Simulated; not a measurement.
**Lattice dynamics of IF (built on the sites of a database entry of BrCl)**

Aim: the vibrations of IF (built on the sites of a database entry of BrCl), their spectra, and whether the structure is stable.

Program: an electronic-structure code. Level of theory: DFT PBEsol, scalar-relativistic, plane waves, norm-conserving pseudopotentials. Results are calculated unless marked as measured.

The structure was built from a prototype and need not be the compound's stable phase.

## 1. The starting structure

Symmetry: Cmc2_1, No. 36, orthorhombic system. Conventional cell: a = 8.113 Å, b = 5.069 Å, c = 7.881 Å, α = 90.00°, β = 90.00°, γ = 90.00°. Nearest to I lie 2 F at 2.40 to 2.47 Å. Nearest to F lie 2 I at 2.40 to 2.47 Å. Farther neighbours and most contacts between anions are not listed.

## 2. Coarse relaxation

A rough relaxation comes first, because large forces or stress need no tight tolerances yet.

input.yaml reads:

```yaml
crystal:
  lattice:
    - [4.05661, -2.53448, 0.0]
    - [4.05661, 2.53448, 0.0]
    - [0.0, 0.0, 7.8815]
  atoms:
    - { symbol: I, position: [0.993857, 0.006143, 0.373476] }
    - { symbol: I, position: [0.006143, 0.993857, 0.873476] }
    - { symbol: F, position: [0.282506, 0.717494, 0.626524] }
    - { symbol: F, position: [0.717494, 0.282506, 0.126524] }
kpoints:
  mp_grid: { grid: [6, 6, 4] }
hamiltonian:
  xc: pbesol
  pseudopotentials: { kind: nc }
scf:
  occupations: { method: gaussian, width: 0.1 }
output:
  forces: true
  stress: true
  eigenvalues: true
relax:
  adjacent_minimum: "off"
  f_tol: 0.05
  max_steps: 80
  cell: { stress_tol: 0.5 }
```

The run is started by

```console
$ dft run input.yaml --threads 8 --pin off --max-ram 14336MiB --backend cpu --events-out ev --progress --plain --runs-dir out
```

Numbers of over 12 decimals in the logs are rounded to 6 here.

The log of the run:

```text
The last accepted step is kept in <dir> (removed where the run ends without a failure and the disk answers)
Engine: dft, aarch64-unknown-linux-gnu
Pseudopotentials: kind: nc
Pseudopotential: I, nc, valence charge 7, recommended cutoff 952.398519 eV (normal), I.nc.paw (PseudoDojo's, or run here from an input of PseudoDojo's: the run reads no file of this project's for it)
[...]
cell:  # Å, volume = 116.0648 Å³
    - [3.651182, -2.133465, 0.0]
    - [3.651182, 2.133465, 0.0]
    - [0.0, 0.0, 7.449921]
  atoms:
    - { symbol: I, position: [1.000134, -0.000133548, 0.375202] }
    - { symbol: I, position: [-0.000133548, 1.000134, 0.875202] }
    - { symbol: F, position: [0.249148, 0.750852, 0.624798] }
    - { symbol: F, position: [0.750852, 0.249148, 0.124798] }
[key lines of the parts left out:]
SCF converged after 4 iterations
Free energy (F): -2039.524921 eV
Fermi energy:    2.230136 eV
P = ⅓ Tr σ = 0.1126 GPa (1.126 kbar)
```

The job ended after 50 s (8 threads of Arm Neoverse V2, shared host; peak memory 1.3 GiB; 6.6 min of CPU time).

Relaxation path:

| step | energy less that of the first step (eV) | largest force component (eV/Å) | pressure (GPa) | volume (Å³) |
| --- | --- | --- | --- | --- |
| 1 | 0.0000 | 1.9102 | -5.52 | 162.07 |
| 2 | -0.9858 | 1.0392 | -3.17 | 153.33 |
| 3 | -1.1226 | 0.7884 | 2.51 | 143.94 |
| 4 | -1.2333 | 0.0877 | -0.42 | 145.72 |
| 5 | -1.2398 | 0.0526 | -0.34 | 142.41 |
| 6 | -1.2609 | 0.0638 | 0.00 | 128.79 |
| 7 | -1.2689 | 0.1425 | 0.42 | 116.14 |
| 8 | -1.2763 | 0.0280 | 0.12 | 116.06 |
| 9* | -1.2747 | 0.0287 | 0.11 | 116.06 |

Relaxation steps marked * repeat the geometry before them on a plane-wave basis chosen anew for their cell, so energy and pressure can jump there.

The run keeps the 4 symmetry operations that it works with, so distortions that break them were not tested.

| cell as run | before | after | change |
| --- | --- | --- | --- |
| a (Å) | 4.783 | 4.229 | -11.6 % |
| b (Å) | 4.783 | 4.229 | -11.6 % |
| c (Å) | 7.881 | 7.450 | -5.5 % |
| γ (°) | 63.99 | 60.60 | -5.3 % |
| volume (Å³/atom) | 40.52 | 29.02 | -28.4 % |

The atoms that moved most (Å, as changes of fractional coordinates times the final cell):

| atom | dx | dy | dz | length |
| --- | --- | --- | --- | --- |
| F4 | 0.000 | -0.142 | -0.013 | 0.143 |
| F3 | 0.000 | 0.142 | -0.013 | 0.143 |
| I1 | 0.000 | -0.027 | 0.013 | 0.030 |
| I2 | 0.000 | 0.027 | 0.013 | 0.030 |

Numbers from this step:

| Property | Result |
| --- | --- |
| pressure | 0.1126 GPa |
| volume per atom | 29.02 Å³ |
| gap on the k-mesh | 0.4857 eV |
| direct gap on mesh | 0.6275 eV |

In this step the volume went from 40.52 to 29.02 Å³/atom.

## 3. Bringing the structure to rest

The cell and atoms are relaxed, since residual forces and stress would shift the frequencies.

input.yaml reads:

```yaml
crystal:
  lattice:
    - [3.6511816022, -2.1334649711, 0.0]
    - [3.6511816022, 2.1334649711, 0.0]
    - [0.0, 0.0, 7.4499207783]
  atoms:
    - { symbol: I, position: [1.0001335483, -0.0001335483, 0.3752020634] }
    - { symbol: I, position: [-0.0001335483, 1.0001335483, 0.8752020634] }
    - { symbol: F, position: [0.2491478045, 0.7508521955, 0.6247979366] }
    - { symbol: F, position: [0.7508521955, 0.2491478045, 0.1247979366] }
kpoints:
  mp_grid: { grid: [8, 8, 4] }
hamiltonian:
  xc: pbesol
  pseudopotentials: { kind: nc }
scf:
  occupations: { method: gaussian, width: 0.02 }
output:
  forces: true
  stress: true
  eigenvalues: true
  write_density: true
  write_potential: true
  elf: true
  volumetric_format: npy
relax:
  adjacent_minimum: "off"
  f_tol: 0.005
  max_steps: 80
  cell: { stress_tol: 0.05 }
```

The log of the run:

```text
[...]
Crystal: 4 atoms, lattice volume = 116.065 Å³
Basis set: ecut = 1142.878222 eV, 10187 PW (Γ), exchange–correlation on 96×96×180 points (8 copies of the dense FFT grid, shifted against one another)
Bands: 18, of which v1, the nominal top of the filled ones, is band 14 counted from 1 (13 counted from 0)
Symmetry: 4 space group operations
[...]
k-points: 63 of 256 (time reversal used)
[...]
SCF iter   1: F=—  HF=-2041.316549 eV  |F-HF|=—  |Δ(HF+E_count)|=         —  Δρ=7.44e-2  dr2=5.37e0  ethr=3.10e-3  ⟨swp⟩=6.3  Hψ=6597  notcnv=0
[...]
SCF iter   8: F=-2039.524750 eV  HF=-2039.524750 eV  |F-HF|=1.89e-8  |Δ(HF+E_count)|=   6.68e-7  Δρ=9.20e-6  dr2=7.81e-8  ethr=3.57e-10  ⟨swp⟩=12.2  Hψ=10112  notcnv=0
SCF 1 converged in 8 iterations: F = -2039.524750 eV  dr2 = 7.81e-8
relax step   1: F+E_penalty+E_count = -2039.52475002 eV  Δ(F+E_penalty+E_count) = +0.000e0 eV  max|allowed force component| = 2.855e-2 eV/Å  Δτ_max = 0.0000 Å  P = +0.113 GPa  Ω = 116.065 Å³  (8 SCF iters, dr2 threshold 1.00e-7 eV, accepted)
Crystal: 4 atoms, lattice volume = 116.051 Å³
Basis set: ecut = 1142.878222 eV, 10175 PW (Γ), exchange–correlation on 96×96×180 points (8 copies of the dense FFT grid, shifted against one another)
[...]
SCF iter   4: F=-2039.525407 eV  HF=-2039.525407 eV  |F-HF|=9.49e-8  |Δ(HF+E_count)|=   3.43e-7  Δρ=1.57e-5  dr2=1.83e-7  ethr=8.28e-10  ⟨swp⟩=9.7  Hψ=10032  notcnv=0
SCF 2 converged in 4 iterations: F = -2039.525407 eV  dr2 = 1.83e-7
relax step   2: F+E_penalty+E_count = -2039.52540709 eV  Δ(F+E_penalty+E_count) = -6.571e-4 eV  max|allowed force component| = 6.600e-3 eV/Å  Δτ_max = 0.0048 Å  P = +0.006 GPa  Ω = 116.051 Å³  energy of the carried Pulay correction = +1.280e-6 eV  (4 SCF iters, dr2 threshold 2.32e-7 eV, accepted)
Crystal: 4 atoms, lattice volume = 115.640 Å³
Basis set: ecut = 1142.878222 eV, 10163 PW (Γ), exchange–correlation on 96×96×180 points (8 copies of the dense FFT grid, shifted against one another)
[...]
SCF iter   6: F=-2039.527278 eV  HF=-2039.527278 eV  |F-HF|=2.45e-9  |Δ(HF+E_count)|=   8.93e-8  Δρ=1.68e-6  dr2=2.66e-9  ethr=1.25e-10  ⟨swp⟩=10.0  Hψ=8651  notcnv=0
SCF 3 converged in 6 iterations: F = -2039.527278 eV  dr2 = 2.66e-9
relax step   3: F+E_penalty+E_count = -2039.52727785 eV  Δ(F+E_penalty+E_count) = -1.871e-3 eV  max|allowed force component| = 4.281e-2 eV/Å  Δτ_max = 0.0161 Å  P = -0.164 GPa  Ω = 115.640 Å³  energy of the carried Pulay correction = +3.845e-5 eV  (6 SCF iters, dr2 threshold 3.49e-8 eV, accepted)
[... from here on, the SCF cycles and remarks between the steps are left out ...]
relax step   4: F+E_penalty+E_count = -2039.53007112 eV  Δ(F+E_penalty+E_count) = -2.793e-3 eV  max|allowed force component| = 7.888e-2 eV/Å  Δτ_max = 0.0371 Å  P = -0.242 GPa  Ω = 114.181 Å³  energy of the carried Pulay correction = +1.717e-4 eV  (6 SCF iters, dr2 threshold 2.76e-7 eV, accepted)
relax step   5: F+E_penalty+E_count = -2039.53082409 eV  Δ(F+E_penalty+E_count) = -7.530e-4 eV  max|allowed force component| = 5.150e-2 eV/Å  Δτ_max = 0.0113 Å  P = -0.176 GPa  Ω = 114.661 Å³  energy of the carried Pulay correction = +1.277e-4 eV  (5 SCF iters, dr2 threshold 4.00e-7 eV, accepted)
relax step   6: F+E_penalty+E_count = -2039.53153236 eV  Δ(F+E_penalty+E_count) = -7.083e-4 eV  max|allowed force component| = 7.933e-3 eV/Å  Δτ_max = 0.0111 Å  P = +0.025 GPa  Ω = 115.234 Å³  energy of the carried Pulay correction = +7.536e-5 eV  (5 SCF iters, dr2 threshold 4.00e-7 eV, accepted)
relax step   7: F+E_penalty+E_count = -2039.53161030 eV  Δ(F+E_penalty+E_count) = -7.794e-5 eV  max|allowed force component| = 2.408e-3 eV/Å  Δτ_max = 0.0038 Å  P = +0.010 GPa  Ω = 115.717 Å³  energy of the carried Pulay correction = +3.148e-5 eV  (7 SCF iters, dr2 threshold 3.93e-9 eV, accepted)
relax step   8: F+E_penalty+E_count = -2039.53260380 eV  Δ(F+E_penalty+E_count) = -9.935e-4 eV  max|allowed force component| = 2.409e-3 eV/Å  Δτ_max = 0.0000 Å  P = +0.034 GPa  Ω = 115.717 Å³  stress off target by 6.36e-2 GPa  SCF on the basis re-selected at this cell (its energy is not comparable with the rows above)  (5 SCF iters)
relax step   9: F+E_penalty+E_count = -2039.53280142 eV  Δ(F+E_penalty+E_count) = -1.976e-4 eV  max|allowed force component| = 6.263e-5 eV/Å  Δτ_max = 0.0010 Å  P = +0.013 GPa  Ω = 116.357 Å³  energy of the carried Pulay correction = -6.182e-5 eV  (6 SCF iters, dr2 threshold 1.01e-8 eV, accepted)
relax step  10: F+E_penalty+E_count = -2039.53286319 eV  Δ(F+E_penalty+E_count) = -6.177e-5 eV  max|allowed force component| = 1.435e-3 eV/Å  Δτ_max = 0.0023 Å  P = +0.005 GPa  Ω = 116.976 Å³  energy of the carried Pulay correction = -1.238e-4 eV  (8 SCF iters, accepted)
Basis set: ecut = 1142.878222 eV, 10191 PW (Γ), exchange–correlation on 100×100×180 points (8 copies of the dense FFT grid, shifted against one another)
[...]
SCF iter   1: F=—  HF=-2039.533079 eV  |F-HF|=—  |Δ(HF+E_count)|=         —  Δρ=2.35e-5  dr2=2.82e-8  ethr=4.73e-7  ⟨swp⟩=3.5  Hψ=10231  notcnv=0
eigensolver tolerance schedule: the retry pair's looser diagonalisation over-reported the residual by 4706.20 of it (diagonalisation noise at 2.55 of the residual, at the tolerance the schedule requests for it); recorded, not acted on — ethr = c·dr2/N_el stays at c = 1.0e-1
[...]
SCF iter   2: F=—  HF=-2039.533037 eV  |F-HF|=—  |Δ(HF+E_count)|=   4.19e-5  Δρ=1.21e-5  dr2=7.65e-9  ethr=1.01e-10  ⟨swp⟩=3.3  Hψ=2907  notcnv=0
[...]
SCF iter   5: F=-2039.533038 eV  HF=-2039.533038 eV  |F-HF|=4.55e-12  |Δ(HF+E_count)|=  3.41e-11  Δρ=2.04e-7  dr2=1.59e-11  ethr=1.00e-12  ⟨swp⟩=6.8  Hψ=6209  notcnv=0
SCF 11 converged in 5 iterations: F = -2039.533038 eV  dr2 = 1.59e-11
relax step  11: F+E_penalty+E_count = -2039.53303754 eV  Δ(F+E_penalty+E_count) = -1.744e-4 eV  max|allowed force component| = 1.435e-3 eV/Å  Δτ_max = 0.0000 Å  P = +0.009 GPa  Ω = 116.976 Å³  stress off target by 1.31e-2 GPa  SCF on the basis re-selected at this cell (its energy is not comparable with the rows above)  (5 SCF iters)
[...]
SCF converged after 5 iterations
Free energy (F): -2039.533038 eV
[...]
Internal energy: -2039.533038 eV  (E = F + TS)
E sigma→0 (E₀):  -2039.533038 eV
Fermi energy:    2.074235 eV
[...]
--- Forces (eV/Å), atoms counted from 1 ---
  atom   1  I     -0.00000000     0.00052005    -0.00143503
  atom   2  I     -0.00000000    -0.00052005    -0.00143503
  atom   3  F      0.00000000     0.00027957     0.00143501
  atom   4  F      0.00000000    -0.00027957     0.00143501
  max |Σ_I F_I| component: 4.19e-8 eV/Å
--- Stress (GPa, compression-positive) ---
        0.013096       0.000000       0.000000
        0.000000       0.011895       0.000000
        0.000000       0.000000       0.001897
  P = ⅓ Tr σ = 0.0090 GPa (0.090 kbar)
--- Band table (eV; the first three rows and the last of 63) ---
  k-point 0: bands = [... 10 lower, 0.8146, 1.4100, 1.8367, 1.8446, 2.6153, 5.3443, 6.9857, 8.5462]
  k-point 1: bands = [... 10 lower, 0.9388, 1.4775, 1.6533, 1.7787, 3.0498, 4.9175, 7.2992, 8.3565]
  k-point 2: bands = [... 10 lower, 1.2629, 1.2629, 1.6328, 1.6328, 3.9970, 3.9970, 7.8675, 7.8675]
  k-point 62: bands = [... 10 lower, 0.2215, 0.2215, 1.2511, 1.2511, 4.0932, 4.0932, 9.3259, 9.3259]
--- Relaxed structure (9 steps of the walk, 9 accepted, 2 SCFs on fresh bases) ---
[...]
cell:  # Å, volume = 116.9763 Å³
    - [3.910837, -1.975841, 6.85475663257952e-18]
    - [3.910837, 1.975841, -6.854756632579466e-18]
    - [0, -2.393636387707538e-17, 7.569133]
  atoms:
    - { symbol: I, position: [1.000037, -3.651051332226091e-5, 0.375035] }
    - { symbol: I, position: [-3.651051332226848e-5, 1.000037, 0.875035] }
    - { symbol: F, position: [0.258651, 0.741349, 0.624965] }
    - { symbol: F, position: [0.741349, 0.258651, 0.124965] }
```

Wall time 78 s (8 threads); peak memory 1.2 GiB; 10 min of CPU time.

Relaxation path:

| step | energy less that of the first step (eV) | largest force component (eV/Å) | pressure (GPa) | volume (Å³) |
| --- | --- | --- | --- | --- |
| 1 | 0.0000 | 0.0286 | 0.11 | 116.06 |
| 2 | -0.0007 | 0.0066 | 0.01 | 116.05 |
| 3 | -0.0025 | 0.0428 | -0.16 | 115.64 |
| 4 | -0.0053 | 0.0789 | -0.24 | 114.18 |
| 5 | -0.0061 | 0.0515 | -0.18 | 114.66 |
| 6 | -0.0068 | 0.0079 | 0.03 | 115.23 |
| 7 | -0.0069 | 0.0024 | 0.01 | 115.72 |
| 8* | -0.0079 | 0.0024 | 0.03 | 115.72 |
| 9 | -0.0081 | 0.0001 | 0.01 | 116.36 |
| 10 | -0.0081 | 0.0014 | 0.01 | 116.98 |
| 11* | -0.0083 | 0.0014 | 0.01 | 116.98 |

Relaxation steps marked * repeat the geometry before them on a plane-wave basis chosen anew for their cell, so energy and pressure can jump there.

Forces are held to the 4 operations that the run works with; a distortion that breaks them can't arise in this run.

| conventional cell, symmetrised | before | after | change |
| --- | --- | --- | --- |
| a (Å) | 7.302 | 7.822 | +7.1 % |
| b (Å) | 4.267 | 3.952 | -7.4 % |
| c (Å) | 7.450 | 7.569 | +1.6 % |
| volume (Å³/atom) | 29.02 | 29.24 | +0.8 % |

The atoms that moved most (Å, as changes of fractional coordinates times the final cell):

| atom | dx | dy | dz | length |
| --- | --- | --- | --- | --- |
| F3 | 0.000 | -0.038 | 0.001 | 0.038 |
| F4 | 0.000 | 0.038 | 0.001 | 0.038 |

The relaxed structure:

```cif
data_structure
_symmetry_space_group_name_H-M 'P 1'
_symmetry_Int_Tables_number 1
_cell_length_a 4.3816
_cell_length_b 4.3816
_cell_length_c 7.5691
_cell_angle_alpha 90.000
_cell_angle_beta 90.000
_cell_angle_gamma 53.608
_cell_volume 116.98
loop_
_atom_site_label
_atom_site_type_symbol
_atom_site_fract_x
_atom_site_fract_y
_atom_site_fract_z
_atom_site_occupancy
I1 I 0.00004 0.99996 0.37503 1
I2 I 0.99996 0.00004 0.87503 1
F3 F 0.25865 0.74135 0.62497 1
F4 F 0.74135 0.25865 0.12497 1
```

This step gave:

| Item | Value |
| --- | --- |
| pressure | 0.008963 GPa |
| gap on the k-mesh | 0.4599 eV |
| volume per atom | 29.24 Å³ |
| direct gap on mesh | 0.6367 eV |

ELF in the ac plane of the cell as run, not the conventional one, at fractional y = 0.000, with atoms of I within 0.2 Å of it. It is the smooth field of the valence electrons, not physical close to the nuclei.

Ten even steps from '_' (0.00) to '@' (0.95), each cell a mean:
```
==##@@@@@@**..__..==**##**++
..++@@@@@@##..__::##%%@@**..
__::@@@@@@##..__--%%@@@@**..
__::%%@@@@**..__--%%@@@@%%::
::==##%%##--____--%%@@@@%%++
++++==--::..____::**%%%%%%**
--::::..__________--++++==--
::----::____________........
--====--..________________..
::----::..________________..
::::::..__________::------::
====--::..______..++######++
==++##**++::____::%%@@@@@@**
__--%%@@%%++..__--%%@@@@%%--
__::%%@@@@**..__--%%@@@@##..
__==@@@@@@##::__::##@@@@**..
--##@@@@@@**..__..++##%%**--
++##%%%%%%++..____..--====++
--==++++++::__________..::::
........____________..::----
::__________________::--====
::..________________..--==--
::::------..__________..::::
++**######==________..::--==
```
Columns run along a (4.4 Å), rows up along c (7.6 Å). Atoms in or near the plane, at fractional coordinates: I at (0.00, 0.38), I at (0.00, 0.88).

Electrostatic potential energy in the ac plane of the cell as run, not the conventional one, at fractional y = 0.000, with atoms of I within 0.2 Å of it. With pseudopotentials it is smooth inside the atoms' cores, unlike the true potential.

Ten even steps from '0' (-84 eV) to '9' (8 eV), each cell a mean:
```
45799999999864
02589999999741
00479999998620
01589999999730
23689999999853
67899999999987
88999999999998
99999999999999
99999999999999
99999999999999
99999999999999
78899999999988
45789999999864
01589999999741
00479999999620
01589999999730
24689999999853
67899999999987
88999999999998
99999999999999
99999999999999
99999999999999
99999999999999
78999999999988
```
Columns run along a (4.4 Å; values clipped at the 3rd and 97th percentile), rows up along c (7.6 Å). Atoms in or near the plane, at fractional coordinates: I at (0.00, 0.38), I at (0.00, 0.88).

Valence density in the ac plane of the cell as run, not the conventional one, at fractional y = 0.000, with atoms of I within 0.2 Å of it. It is the smooth field of the valence electrons, not physical close to the nuclei.

Ten even steps from '0' (0.01 e/Å³) to '9' (0.71 e/Å³), each cell a mean:
```
78852000012577
36973100014874
03984100025972
14873100025983
56752000013797
76421000002467
44310000001134
34320000000012
34421000000001
34320000000012
44310000000123
65421000001345
67741000013687
35863100014984
03984100025972
15983100014873
57962100013676
77531000001356
43210000001244
31100000001244
21000000001344
21000000001244
32110000001234
65421000001245
```
Columns run along a (4.4 Å), rows up along c (7.6 Å). Atoms in or near the plane, at fractional coordinates: I at (0.00, 0.38), I at (0.00, 0.88).

In this step the volume went from 29.02 to 29.24 Å³/atom.

## 4. Relaxing to small forces for the phonons

Phonons need a cell at rest on their own settings, so the relaxation is repeated with tight tolerances on forces and stress on the k mesh and occupations of the first response run.

input.yaml reads:

```yaml
crystal:
  lattice:
    - [3.9108373786, -1.9758413924, 0.0]
    - [3.9108373786, 1.9758413924, 0.0]
    - [0.0, 0.0, 7.5691328553]
  atoms:
    - { symbol: I, position: [1.0000365105, -3.65105e-05, 0.3750346682] }
    - { symbol: I, position: [-3.65105e-05, 1.0000365105, 0.8750346682] }
    - { symbol: F, position: [0.2586513027, 0.7413486973, 0.6249653318] }
    - { symbol: F, position: [0.7413486973, 0.2586513027, 0.1249653318] }
kpoints:
  mp_grid: { grid: [8, 8, 4] }
hamiltonian:
  xc: pbesol
  pseudopotentials: { kind: nc }
scf:
  occupations: { method: fixed }
output:
  forces: true
  stress: true
  eigenvalues: true
relax:
  adjacent_minimum: "off"
  f_tol: 0.001
  max_steps: 60
  cell: { stress_tol: 0.01 }
```

The log of the run:

```text
[...]
Crystal: 4 atoms, lattice volume = 116.976 Å³
Basis set: ecut = 1142.878222 eV, 10191 PW (Γ), exchange–correlation on 100×100×180 points (8 copies of the dense FFT grid, shifted against one another)
Bands: 18, of which v1, the nominal top of the filled ones, is band 14 counted from 1 (13 counted from 0)
Symmetry: 4 space group operations
[...]
cell:  # Å, volume = 117.2951 Å³
    - [3.916422, -1.978403, 0.0]
    - [3.916422, 1.978403, 0.0]
    - [0.0, 0.0, 7.569120]
  atoms:
    - { symbol: I, position: [1.000020, -2.044300697889856e-5, 0.375014] }
    - { symbol: I, position: [-2.044300697889856e-5, 1.000020, 0.875014] }
    - { symbol: F, position: [0.258231, 0.741769, 0.624986] }
    - { symbol: F, position: [0.741769, 0.258231, 0.124986] }
[key lines of the parts left out:]
SCF converged after 5 iterations
Free energy (F): -2039.533052 eV
Fermi energy:    1.817502 eV
P = ⅓ Tr σ = 0.0010 GPa (0.010 kbar)
```

The job ended after 28 s (8 threads; peak memory 1.2 GiB).

Step by step:

| step | energy less that of the first step (eV) | largest force component (eV/Å) | pressure (GPa) | volume (Å³) |
| --- | --- | --- | --- | --- |
| 1 | 0.0000 | 0.0014 | 0.01 | 116.98 |
| 2 | 0.0000 | 0.0011 | 0.00 | 117.07 |
| 3 | 0.0000 | 0.0006 | 0.00 | 117.30 |
| 4* | 0.0000 | 0.0006 | 0.00 | 117.30 |

Relaxation steps marked * repeat the geometry before them on a plane-wave basis chosen anew for their cell, so energy and pressure can jump there.

The run keeps the 4 symmetry operations that it works with, so distortions that break them were not tested.

| cell as run | before | after | change |
| --- | --- | --- | --- |
| a (Å) | 4.382 | 4.388 | +0.1 % |
| b (Å) | 4.382 | 4.388 | +0.1 % |
| c (Å) | 7.569 | 7.569 | -0.0 % |
| volume (Å³/atom) | 29.24 | 29.32 | +0.3 % |

This step gave:

```
pressure           : 0.001023 GPa
gap on the k-mesh  : 0.4674 eV
volume per atom    : 29.32 Å³
direct gap on mesh : 0.6426 eV
```

The largest force component left is 0.58 meV/Å and the pressure is 0.001 GPa, within the tolerances set. The cell now holds 29.32 Å³/atom. Within 0.01 Å the structure now has space group Cmcm, not the Cmc2_1 of the start.

(Continued in part 2 of 2.)

[Logs are printed without paths, hosts, clocks, repeated set-up lines and the standing remarks that a program may print on its own settings, such as how far it seeks lower states.]

[Hosts, paths, dates, database ids (printed as entryN), source tags and the programs' standing remarks are cut or masked in the printed files.]
